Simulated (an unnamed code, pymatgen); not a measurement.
# What does As3P look like in a diffractometer?

Space group C2/m (no. 12), a = 9.7918 Å, b = 8.8131 Å, c = 5.8029 Å, β = 90.92°.

| site | atom | x | y | z |
| --- | --- | --- | --- | --- |
| 8j | As | 0.6461 | 0.1376 | 0.7525 |
| 4i | As | 0.1390 | 0 | 0.2518 |
| 4i | P | 0.2874 | 0 | 0.5680 |

The structure is made up (other elements in a known structure type) and was relaxed with DFT (r2SCAN) in that symmetry; it need not be stable.

Predict the lines for Cu Kα (mean) X-rays, λ = 1.54184 Å, 10° to 45° (lines of intensity 1 or more), with isotropic B of 0.84 Å² (As) and 0.95 Å² (P).

| 2θ (°) | d (Å) | I | hkl |
| --- | --- | --- | --- |
| 13.518 | 6.5502 | 5.6 | 110 |
| 15.271 | 5.8021 | 4.8 | 001 |
| 18.122 | 4.8952 | 26.8 | 200 |
| 20.151 | 4.4065 | 21.9 | 020 |
| 20.337 | 4.3667 | 100.0 | 1 1 -1 |
| 20.559 | 4.3202 | 82.0 | 111 |
| 23.589 | 3.7716 | 3.4 | 2 0 -1 |
| 23.972 | 3.7121 | 16.6 | 201 |
| 25.381 | 3.5092 | 3.1 | 021 |
| 27.229 | 3.2751 | 3.5 | 220 |
| 29.180 | 3.0604 | 4.9 | 310 |
| 30.821 | 2.9011 | 44.3 | 002 |
| 31.215 | 2.8653 | 32.7 | 2 2 -1 |
| 31.512 | 2.8390 | 11.9 | 221 |
| 31.803 | 2.8138 | 27.3 | 130 |
| 32.880 | 2.7240 | 8.2 | 3 1 -1 |
| 33.305 | 2.6902 | 16.6 | 311 |
| 33.653 | 2.6632 | 1.4 | 1 1 -2 |
| 35.390 | 2.5364 | 3.4 | 1 3 -1 |
| 35.523 | 2.5272 | 5.6 | 131 |
| 36.248 | 2.4783 | 1.8 | 202 |
| 36.718 | 2.4476 | 21.4 | 400 |
| 37.103 | 2.4231 | 1.3 | 022 |
| 40.219 | 2.2423 | 1.6 | 401 |
| 41.352 | 2.1834 | 24.4 | 330 |
| 44.766 | 2.0245 | 9.1 | 1 3 -2 |
| 44.946 | 2.0168 | 2.6 | 4 2 -1 |
| 44.985 | 2.0151 | 14.9 | 132 |

The strongest lines are 1 1 -1 at 20.34°, 111 at 20.56° and 002 at 30.82°. Calculated with pymatgen: kinematic powder X-ray diffraction, neutral independent atoms without anomalous dispersion, Lorentz-polarisation factor of an unpolarised beam without monochromator.

Intensity goes as |F|² × multiplicity × Lorentz-polarisation factor, with F = Σ f exp(−B s²) × Σ exp 2πi(hx + ky + lz) over the elements, s = sin θ/λ (f in electrons):

| hkl | s (Å⁻¹) | As: f·T × phase sum | P: f·T × phase sum | abs F | m | LP | I |
| --- | --- | --- | --- | --- | --- | --- | --- |
| 1 1 -1 | 0.115 | 29.52 × (7.11) | 12.54 × (-0.76) | 200.3 | 4 | 61.3 | 100.0 |
| 002 | 0.172 | 26.69 × (-11.99) | 10.71 × (2.63) | 292.0 | 2 | 25.5 | 44.3 |
| 220 | 0.153 | 27.65 × (-0.37) | 11.30 × (-3.57) | 50.5 | 4 | 33.3 | 3.5 |

For 1 1 -1, |F| is 50 % of what all atoms in phase would give; for 220 it is 13 %.

Give the powder pattern for neutrons of λ = 1.1545 Å, 2θ from 0° to 25° (lines of intensity 0.1 or more; no thermal factor).

| 2θ (°) | d (Å) | I | hkl |
| --- | --- | --- | --- |
| 10.112 | 6.5502 | 9.1 | 110 |
| 11.420 | 5.8021 | 15.7 | 001 |
| 13.544 | 4.8952 | 45.9 | 200 |
| 15.055 | 4.4065 | 41.1 | 020 |
| 15.193 | 4.3667 | 100.0 | 1 1 -1 |
| 15.357 | 4.3202 | 66.0 | 111 |
| 17.608 | 3.7716 | 0.4 | 2 0 -1 |
| 17.892 | 3.7121 | 27.8 | 201 |
| 18.936 | 3.5092 | 12.9 | 021 |
| 20.303 | 3.2751 | 13.2 | 220 |
| 21.744 | 3.0604 | 13.2 | 310 |
| 22.954 | 2.9011 | 52.0 | 002 |
| 23.245 | 2.8653 | 70.5 | 2 2 -1 |
| 23.463 | 2.8390 | 10.3 | 221 |
| 23.677 | 2.8138 | 35.6 | 130 |
| 24.469 | 2.7240 | 9.6 | 3 1 -1 |
| 24.781 | 2.6902 | 40.3 | 311 |

The strongest lines are 1 1 -1 at 15.19°, 2 2 -1 at 23.25° and 111 at 15.36°. Calculated with pymatgen: kinematic powder neutron diffraction, constant wavelength, bound coherent scattering lengths of natural elements, Lorentz factor 1/(sin² θ cos θ), nuclear scattering alone.

Intensity goes as |F|² × multiplicity × Lorentz factor, with F = Σ b exp(−B s²) × Σ exp 2πi(hx + ky + lz) over the elements, s = sin θ/λ (b in fm):

| hkl | s (Å⁻¹) | As: b·T × phase sum | P: b·T × phase sum | abs F | m | L | I |
| --- | --- | --- | --- | --- | --- | --- | --- |
| 1 1 -1 | 0.115 | 6.58 × (7.11) | 5.13 × (-0.76) | 42.9 | 4 | 57.7 | 100.0 |
| 001 | 0.086 | 6.58 × (0.08) | 5.13 × (-3.64) | 18.1 | 2 | 101.5 | 15.7 |
| 021 | 0.142 | 6.58 × (-0.07) | 5.13 × (-3.64) | 19.1 | 4 | 37.5 | 12.9 |

For 1 1 -1, |F| is 43 % of what all atoms in phase would give; for 001 it is 18 %.

Scattering powers: As Z = 33, b = 6.58 fm and P Z = 15, b = 5.13 fm.

What the underlying runs cost (As3P), all on 4 threads of Arm Neoverse V2, shared host:

| program | run | level | atoms | k-mesh | cutoff | wall time |
| --- | --- | --- | --- | --- | --- | --- |
| pymatgen | X-ray powder pattern | – | – | – | – | 1.2 s |
| pymatgen | neutron powder pattern | – | – | – | – | 1.1 s |
| unnamed code | cell relaxation | r2SCAN | 8 | 4×4×5 | 500 eV | 96 s |

[A formula made up here can match a known compound.]
